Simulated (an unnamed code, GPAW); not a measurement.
**Work function of a 11-layer slab of Ag(110) at several levels**

Aim: the work function of both faces of a 11-layer slab of Ag(110), and its spread over functionals and bases.

Calculated with GPAW 26.7.0 and the unnamed code; unnamed-code plane waves; slab in vacuum with a dipole correction, relaxation; PAW set soft_1, in the first sound run; inputs show where later runs differ.

Most raw output is cut from this account.

### 1. The starting structure

The cell holds 11 atoms: 11 Ag. Its edges and angles: a = 4.090 Å, b = 2.892 Å, c = 28.460 Å, α = 90.0°, β = 90.0°, γ = 90.0°. Vacuum lies along c.

### 2. Relaxation

Forces are removed first; all later runs use this geometry. The lowest 5 atoms are held at bulk positions and keep their forces.

Input file input.yaml:

```yaml
crystal:
  lattice:
    - [4.09, 0.0, 0.0]
    - [0.0, 2.8920667351, 0.0]
    - [0.0, 0.0, 28.4603336753]
  atoms:
    - { symbol: Ag, position: [0.0, 0.0, 0.2459563574] }
    - { symbol: Ag, position: [0.5, 0.5, 0.2967650859] }
    - { symbol: Ag, position: [0.0, 0.0, 0.3475738144] }
    - { symbol: Ag, position: [0.5, 0.5, 0.3983825429] }
    - { symbol: Ag, position: [0.0, 0.0, 0.4491912715] }
    - { symbol: Ag, position: [0.5, 0.5, 0.5] }
    - { symbol: Ag, position: [0.0, 0.0, 0.5508087285] }
    - { symbol: Ag, position: [0.5, 0.5, 0.6016174571] }
    - { symbol: Ag, position: [0.0, 0.0, 0.6524261856] }
    - { symbol: Ag, position: [0.5, 0.5, 0.7032349141] }
    - { symbol: Ag, position: [0.0, 0.0, 0.7540436426] }
kpoints:
  mp_grid: { grid: [8, 11, 1] }
hamiltonian:
  xc: pbe
  pseudopotentials: { kind: paw, paw: { folder: soft_1 } }
scf:
  occupations: { method: fermi_dirac, width: 0.1 }
efield:
  axis: 3
  dipole_correction: true
  ramp_width: 0.05
relax:
  f_tol: 0.02
  max_steps: 60
  constraints: [{ sites: [0, 1, 2, 3, 4] }]
output:
  write_potential: true
  write_density: true
  volumetric_format: npy
```

On the command line:

```
dft run input.yaml --threads 4 --pin off --max-ram 8192MiB --backend cpu --events-out ev --progress --plain --runs-dir out
```

Run time: 3.6 min. Hardware: 4 threads of Arm Neoverse N1, shared host; peak memory 1.6 GiB.

Relaxation path:

```tsv
step	energy less that of the first step (eV)	largest force component (eV/Å)
1	0.0000	0.3285
2	-0.0351	0.0428
3	-0.0382	0.0178
```

Forces are held to the 4 operations that the run works with; a distortion that breaks them can't arise in this run.

The atoms that moved most (Å):

```tsv
atom	dx	dy	dz	length
Ag10	0.000	0.000	0.245	0.245
Ag11	0.000	0.000	0.175	0.175
Ag9	0.000	0.000	0.167	0.167
Ag8	0.000	0.000	0.140	0.140
Ag7	0.000	0.000	0.094	0.094
Ag6	0.000	0.000	0.060	0.060
```

The relaxed structure:

```
Ag
1.0
     4.09000    0.00000    0.00000
     0.00000    2.89207    0.00000
     0.00000    0.00000   28.46033
Ag
11
Direct
  0.00000 0.00000 0.24596
  0.50000 0.50000 0.29677
  0.00000 0.00000 0.34757
  0.50000 0.50000 0.39838
  0.00000 0.00000 0.44919
  0.50000 0.50000 0.50210
  0.00000 0.00000 0.55412
  0.50000 0.50000 0.60653
  0.00000 0.00000 0.65830
  0.50000 0.50000 0.71183
  0.00000 0.00000 0.76020
```

This step gave:

- free energy: -83495.4716 eV
- smearing term TS: 0.08983 eV
- symmetry operations: 4
- upper work function: 4.123 eV
- lower work function: 4.098 eV
- dipole along the normal: -0.001595 e·Å
- dipole field: -8.57e-4 V/Å
- vacuum level above: 11.94 eV
- vacuum level below: 11.92 eV

The electrostatic potential energy of an electron (with the applied field's), less the Fermi level, planar mean by z:

z (Å), electrostatic potential energy of an electron (with the applied field's), less the Fermi level, planar mean (eV) and a bar from the least value:
```
        0       4.11 ##############################
        1       4.10 ##############################
        2       4.10 ##############################
        3       4.10 ##############################
        4       4.08 ##############################
        5       3.93 #############################
        6       1.81 #######################
        7      -4.95 ####
        8      -5.63 ##
        9      -5.84 ##
       10      -5.54 ###
       11      -5.71 ##
       12      -5.91 ##
       13      -5.43 ###
       14      -5.42 ###
       15      -5.45 ###
       16      -5.45 ###
       17      -5.48 ###
       18      -5.54 ###
       19      -5.38 ###
       20      -5.45 ###
       21      -6.46 
       22      -4.17 ######
       23       3.31 ############################
       24       4.06 ##############################
       25       4.12 ##############################
       26       4.12 ##############################
       27       4.12 ##############################
       28       4.12 ##############################
```

The valence density, planar mean oscillates, so the rows of the table below give means over windows of 1.48 Å about each position, cut where the curve ends. Its maxima inside the range that stand out by 2 % of the span (Å: e/Å³): 7.0: 1.65, 8.4: 1.69, 9.9: 1.68, 11.3: 1.65, 12.7: 1.68, 14.2: 1.66, 15.7: 1.66, 17.2: 1.65, 18.7: 1.66, 20.3: 1.67, 21.6: 1.66. Its minima: 7.7: 0.569, 9.2: 0.570, 10.7: 0.584, 12.0: 0.581, 13.5: 0.513, 15.0: 0.544, 16.5: 0.534, 17.9: 0.555, 19.6: 0.505, 20.9: 0.665.

The valence density, planar mean by z; means over each step:

```tsv
z (Å)	valence density, planar mean (e/Å³)
2.22	1.0e-5
3.70	3.7e-4
5.18	0.0170
6.66	0.908
8.14	1.11
9.62	1.11
11.10	1.10
12.58	1.10
14.06	1.07
15.54	1.08
17.02	1.08
18.50	1.09
19.98	1.07
21.46	1.10
22.94	0.100
24.42	0.00133
25.90	3.5e-5
```

The relaxation lowered the energy of the cell by 0.0382 eV.

### 3. Plane waves, PBE

The work function is the vacuum plateau of the electrostatic potential less the Fermi level; a dipole layer lets the two faces have plateaus of their own.

This step: GPAW, PAW setups; slab in vacuum (GPAW 26.7.0).

Input file run.py:

```python
import json
import numpy as np
from ase import Atoms
from gpaw import GPAW, PW

slab = Atoms(
    ['Ag', 'Ag', 'Ag', 'Ag', 'Ag', 'Ag', 'Ag', 'Ag', 'Ag', 'Ag', 'Ag'],
    positions=[
        [0.00000, 0.00000, 7.00000],
        [2.04500, 1.44603, 8.44603],
        [0.00000, 0.00000, 9.89207],
        [2.04500, 1.44603, 11.33810],
        [0.00000, 0.00000, 12.78413],
        [2.04500, 1.44603, 14.28990],
        [0.00000, 0.00000, 15.77037],
        [2.04500, 1.44603, 17.26213],
        [0.00000, 0.00000, 18.73539],
        [2.04500, 1.44603, 20.25898],
        [0.00000, 0.00000, 21.63562]],
    cell=[[4.09, 0.0, 0.0], [0.0, 2.89207, 0.0], [0.0, 0.0, 28.46033]],
    pbc=[True, True, False])

slab.calc = GPAW(mode=PW(400), xc='PBE', kpts={'size': (8, 11, 1), 'gamma': True},
                 occupations={'name': 'fermi-dirac', 'width': 0.1}, nbands='160%',
                 convergence={'density': 1e-05}, maxiter=200,
                 poissonsolver={'dipolelayer': 'xy'},
                 symmetry={'tolerance': 1e-3}, txt='slab.txt')
result = {}
energy = slab.get_potential_energy()
fermi = slab.calc.get_fermi_level()
v = slab.calc.get_electrostatic_potential().mean((0, 1)) - fermi
n = slab.calc.get_pseudo_density().mean((0, 1))
L = slab.cell[2, 2]
z = np.arange(len(v)) * L / len(v)
low, high = slab.positions[:, 2].min(), slab.positions[:, 2].max()
below, above = np.interp([low - 4.8, high + 4.8], z, v)
slopes = [np.interp(x, z, np.gradient(v, z)) for x in (low - 4.8, high + 4.8)]
eps = np.array([[slab.calc.get_eigenvalues(k, s) for k in range(len(slab.calc.get_ibz_k_points()))]
                for s in range(slab.calc.get_number_of_spins())]) - fermi
top, bottom = eps[eps < 0].max(), eps[eps > 0].min()
dipole = slab.get_dipole_moment()[2]
print(f'energy {energy:.4f} eV, Fermi level {fermi:.4f} eV, dipole {dipole:.5f} e A')
print(f'potential 4.8 A off the faces, from the Fermi level: lower {below:.4f} eV, upper {above:.4f} eV')
print(f'slope of the potential there: lower {slopes[0]:.5f}, upper {slopes[1]:.5f} eV/A')
print(f'nearest levels on the mesh: {top:.4f} and {bottom:.4f} eV')
print('magnetic moment', round(slab.get_magnetic_moment(), 3))
result.update(energy=energy, fermi=fermi, dipole=dipole, below=below, above=above, slopes=slopes, edges=[top, bottom],
              z=z.tolist(), v=v.tolist(), n=n.tolist(), positions=slab.positions.tolist(),
              forces=slab.get_forces(apply_constraint=False).tolist(), moments=slab.get_magnetic_moments().tolist())
json.dump(result, open('result.json', 'w'))
```

On the command line:

```
OMP_NUM_THREADS=1 OPENBLAS_NUM_THREADS=1 python run.py
```

Numbers from this step:

| Quantity | Value |
| --- | --- |
| dipole along the normal | -0.001524 e·Å |
| levels nearest the Fermi level on the mesh | -0.02853, 0.01837 eV from the Fermi level |
| upper work function | 4.133 eV |
| lower work function | 4.110 eV |

The electrostatic potential energy of an electron (without an applied field's), less the Fermi level, planar mean oscillates, so the rows of the table below give means over windows of 1.48 Å about each position, cut where the curve ends. Its maxima inside the range that stand out by 2 % of the span (Å: eV): 7.7: -4.58, 9.2: -4.78, 10.6: -4.79, 12.0: -4.82, 13.5: -4.05, 15.1: -4.34, 16.5: -4.20, 18.0: -4.40, 19.5: -3.81, 21.0: -5.47. Its minima: 7.1: -11.4, 8.4: -11.9, 9.9: -12.0, 11.4: -11.9, 12.8: -11.9, 14.3: -11.8, 15.8: -11.8, 17.3: -11.8, 18.8: -11.8, 20.2: -11.9, 21.6: -11.6.

Electrostatic potential energy of an electron (without an applied field's), less the Fermi level, planar mean against z; means over each step:

```tsv
z (Å)	electrostatic potential energy of an electron (without an applied field's), less the Fermi level, planar mean (eV)
0.74	4.11
2.22	4.11
3.70	4.10
5.18	3.67
6.66	-5.54
8.14	-8.16
9.62	-8.26
11.10	-8.26
12.58	-8.13
14.06	-7.85
15.54	-7.95
17.02	-7.93
18.50	-7.96
19.98	-7.86
21.46	-7.90
22.94	2.39
24.42	4.09
25.90	4.13
27.38	4.13
```

The pseudo valence density, planar mean oscillates, so the rows of the table below give means over windows of 1.48 Å about each position, cut where the curve ends. Its maxima inside the range that stand out by 2 % of the span (Å: e/Å³): 7.0: 1.59, 8.4: 1.63, 9.9: 1.63, 11.4: 1.61, 12.9: 1.58, 14.3: 1.61, 15.8: 1.61, 17.3: 1.62, 18.8: 1.62, 20.2: 1.63, 21.7: 1.56. Its minima: 7.8: 0.509, 9.1: 0.522, 10.5: 0.507, 12.0: 0.496, 13.5: 0.450, 15.0: 0.473, 16.4: 0.468, 17.9: 0.486, 19.4: 0.457, 20.9: 0.571.

The pseudo valence density, planar mean by z; means over each step:

z (Å), pseudo valence density, planar mean (e/Å³) and a bar:
```
     2.22       0.00 
     3.70       0.00 
     5.18       0.02 #
     6.66       0.81 #########################
     8.14       0.99 ##############################
     9.62       0.99 ##############################
    11.10       0.99 ##############################
    12.58       0.98 ##############################
    14.06       0.96 #############################
    15.54       0.97 #############################
    17.02       0.97 #############################
    18.50       0.97 #############################
    19.98       0.96 #############################
    21.46       0.98 ##############################
    22.94       0.09 ###
    24.42       0.00 
    25.90       0.00
```

Force by atom:

```tsv
atom	x (eV/Å)	y (eV/Å)	z (eV/Å)	size
Ag1	0.000	0.000	0.064	0.064
Ag2	0.000	0.000	-0.331	0.331
Ag3	0.000	0.000	-0.043	0.043
Ag4	0.000	0.000	0.100	0.100
Ag5	0.000	0.000	0.213	0.213
Ag6	0.000	0.000	0.003	0.003
Ag7	0.000	0.000	-0.009	0.009
Ag8	0.000	0.000	-0.006	0.006
Ag9	0.000	0.000	0.003	0.003
Ag10	0.000	0.000	-0.002	0.002
Ag11	0.000	0.000	0.014	0.014
```

The potential is flat to 6.2e-4 eV/Å where it is read, so the vacuum is wide enough. The geometry is the other program's minimum; here the largest force on a free atom is 0.014 eV/Å.

### 4. Self-consistent run: xc = "revPBE"

The same geometry under revPBE, to see how far the functional moves the levels against the vacuum.

run.py, as its differences from that of step 3:

```diff
@@ -22,3 +22,3 @@
 
-slab.calc = GPAW(mode=PW(400), xc='PBE', kpts={'size': (8, 11, 1), 'gamma': True},
+slab.calc = GPAW(mode=PW(400), xc='revPBE', kpts={'size': (8, 11, 1), 'gamma': True},
                  occupations={'name': 'fermi-dirac', 'width': 0.1}, nbands='160%',
```

This step gave:

* dipole along the normal: -0.001609 e·Å
* levels nearest the Fermi level on the mesh: -0.03099, 0.02124 eV from the Fermi level
* upper work function: 3.958 eV
* lower work function: 3.934 eV

The electrostatic potential energy of an electron (without an applied field's), less the Fermi level, planar mean oscillates, so the rows of the table below give means over windows of 1.48 Å about each position, cut where the curve ends. Its maxima inside the range that stand out by 2 % of the span (Å: eV): 7.7: -4.70, 9.2: -4.89, 10.6: -4.91, 12.0: -4.94, 13.5: -4.17, 15.1: -4.45, 16.5: -4.31, 18.0: -4.51, 19.5: -3.93, 21.0: -5.59. Its minima: 7.1: -11.5, 8.4: -12.0, 9.9: -12.1, 11.4: -12.0, 12.8: -12.0, 14.3: -11.9, 15.8: -11.9, 17.3: -11.9, 18.8: -11.9, 20.2: -12.0, 21.6: -11.7.

The electrostatic potential energy of an electron (without an applied field's), less the Fermi level, planar mean by z; means over each step:

z (Å), electrostatic potential energy of an electron (without an applied field's), less the Fermi level, planar mean (eV) and a bar from the least value:
```
     0.74        3.9 ##############################
     2.22        3.9 ##############################
     3.70        3.9 ##############################
     5.18        3.5 #############################
     6.66       -5.7 #######
     8.14       -8.3 
     9.62       -8.4 
    11.10       -8.4 
    12.58       -8.2 
    14.06       -8.0 #
    15.54       -8.1 #
    17.02       -8.0 #
    18.50       -8.1 #
    19.98       -8.0 #
    21.46       -8.0 #
    22.94        2.2 ##########################
    24.42        3.9 ##############################
    25.90        4.0 ##############################
    27.38        4.0 ##############################
```

The pseudo valence density, planar mean oscillates, so the rows of the table below give means over windows of 1.48 Å about each position, cut where the curve ends. Its maxima inside the range that stand out by 2 % of the span (Å: e/Å³): 7.0: 1.59, 8.4: 1.63, 9.9: 1.63, 11.4: 1.62, 12.9: 1.58, 14.3: 1.61, 15.8: 1.61, 17.3: 1.62, 18.8: 1.62, 20.2: 1.63, 21.7: 1.56. Its minima: 7.8: 0.508, 9.1: 0.521, 10.5: 0.507, 12.0: 0.495, 13.5: 0.449, 15.0: 0.472, 16.4: 0.467, 17.9: 0.485, 19.4: 0.457, 20.9: 0.570.

Pseudo valence density, planar mean against z; means over each step:

```tsv
z (Å)	pseudo valence density, planar mean (e/Å³)
2.22	1.2e-5
3.70	3.8e-4
5.18	0.0175
6.66	0.815
8.14	0.989
9.62	0.988
11.10	0.987
12.58	0.981
14.06	0.962
15.54	0.970
17.02	0.967
18.50	0.970
19.98	0.961
21.46	0.980
22.94	0.0931
24.42	0.00136
25.90	4.0e-5
```

Force by atom:

```tsv
atom	x (eV/Å)	y (eV/Å)	z (eV/Å)	size
Ag1	0.000	0.000	-0.123	0.123
Ag2	0.000	0.000	-0.364	0.364
Ag3	0.000	0.000	-0.042	0.042
Ag4	0.000	0.000	0.105	0.105
Ag5	0.000	0.000	0.223	0.223
Ag6	0.000	0.000	0.004	0.004
Ag7	0.000	0.000	-0.008	0.008
Ag8	0.000	0.000	-0.004	0.004
Ag9	0.000	0.000	0.002	0.002
Ag10	0.000	0.000	0.018	0.018
Ag11	0.000	0.000	0.205	0.205
```

The upper face's work function is 3.958 eV, against 4.133 eV in the first plane-wave PBE run at this geometry.

### 5. Self-consistent run: xc = "RPBE"

The same geometry under RPBE, to see how far the functional moves the levels against the vacuum.

run.py, as its differences from that of step 4:

```diff
@@ -22,3 +22,3 @@
 
-slab.calc = GPAW(mode=PW(400), xc='revPBE', kpts={'size': (8, 11, 1), 'gamma': True},
+slab.calc = GPAW(mode=PW(400), xc='RPBE', kpts={'size': (8, 11, 1), 'gamma': True},
                  occupations={'name': 'fermi-dirac', 'width': 0.1}, nbands='160%',
```

This step gave:

| Quantity | Value |
| --- | --- |
| dipole along the normal | -0.001563 e·Å |
| levels nearest the Fermi level on the mesh | -0.03059, 0.01527 eV from the Fermi level |
| upper work function | 3.937 eV |
| lower work function | 3.914 eV |

The electrostatic potential energy of an electron (without an applied field's), less the Fermi level, planar mean oscillates, so the rows of the table below give means over windows of 1.48 Å about each position, cut where the curve ends. Its maxima inside the range that stand out by 2 % of the span (Å: eV): 7.7: -4.75, 9.2: -4.94, 10.6: -4.95, 12.0: -4.98, 13.5: -4.21, 15.1: -4.50, 16.5: -4.36, 18.0: -4.55, 19.5: -3.98, 21.0: -5.63. Its minima: 7.1: -11.5, 8.4: -12.1, 9.9: -12.1, 11.4: -12.1, 12.8: -12.0, 14.3: -11.9, 15.8: -11.9, 17.3: -12.0, 18.8: -11.9, 20.2: -12.0, 21.6: -11.7.

The electrostatic potential energy of an electron (without an applied field's), less the Fermi level, planar mean by z; means over each step:

```tsv
z (Å)	electrostatic potential energy of an electron (without an applied field's), less the Fermi level, planar mean (eV)
0.74	3.92
2.22	3.91
3.70	3.90
5.18	3.46
6.66	-5.71
8.14	-8.31
9.62	-8.41
11.10	-8.40
12.58	-8.28
14.06	-8.00
15.54	-8.09
17.02	-8.08
18.50	-8.11
19.98	-8.01
21.46	-8.05
22.94	2.19
24.42	3.89
25.90	3.94
27.38	3.94
```

The upper face's work function is 3.937 eV, against 4.133 eV in the first plane-wave PBE run at this geometry.

### 6. OptPBE vdW: xc = "optPBE-vdW"

The same geometry under optPBE-vdW, to see how far the functional moves the levels against the vacuum (the van der Waals functionals take revPBE setups).

run.py, as its differences from that of step 5:

```diff
@@ -22,3 +22,3 @@
 
-slab.calc = GPAW(mode=PW(400), xc='RPBE', kpts={'size': (8, 11, 1), 'gamma': True},
+slab.calc = GPAW(mode=PW(400), xc='optPBE-vdW', kpts={'size': (8, 11, 1), 'gamma': True},
                  occupations={'name': 'fermi-dirac', 'width': 0.1}, nbands='160%',
```

Numbers from this step:

```
dipole along the normal                    : -0.001255 e·Å
levels nearest the Fermi level on the mesh : -0.02256, 0.03625 eV from the Fermi level
upper work function                        : 4.336 eV
lower work function                        : 4.317 eV
```

The electrostatic potential energy of an electron (without an applied field's), less the Fermi level, planar mean oscillates, so the rows of the table below give means over windows of 1.48 Å about each position, cut where the curve ends. Its maxima inside the range that stand out by 2 % of the span (Å: eV): 7.7: -4.65, 9.2: -4.85, 10.6: -4.87, 12.0: -4.90, 13.5: -4.13, 15.1: -4.41, 16.5: -4.28, 18.0: -4.47, 19.5: -3.89, 21.0: -5.54. Its minima: 7.1: -11.4, 8.4: -12.0, 9.9: -12.0, 11.4: -12.0, 12.8: -11.9, 14.3: -11.8, 15.8: -11.8, 17.3: -11.9, 18.8: -11.8, 20.2: -12.0, 21.6: -11.6.

Table of electrostatic potential energy of an electron (without an applied field's), less the Fermi level, planar mean by z; means over each step:

z (Å), electrostatic potential energy of an electron (without an applied field's), less the Fermi level, planar mean (eV) and a bar from the least value:
```
     0.74        4.3 ##############################
     2.22        4.3 ##############################
     3.70        4.3 ##############################
     5.18        3.8 #############################
     6.66       -5.5 #######
     8.14       -8.2 
     9.62       -8.3 
    11.10       -8.3 
    12.58       -8.2 
    14.06       -7.9 #
    15.54       -8.0 #
    17.02       -8.0 #
    18.50       -8.0 #
    19.98       -7.9 #
    21.46       -7.9 #
    22.94        2.5 ##########################
    24.42        4.3 ##############################
    25.90        4.3 ##############################
    27.38        4.3 ##############################
```

The upper face's work function is 4.336 eV, against 4.133 eV in the first plane-wave PBE run at this geometry.

[end of part 1 of 2]

[Logs are printed without paths, hosts, clocks, repeated set-up lines and the standing remarks that a program may print on its own settings, such as how far it seeks lower states.]

[Hosts, paths, dates, database ids (printed as entryN), source tags and the programs' standing remarks are cut or masked in the printed files.]
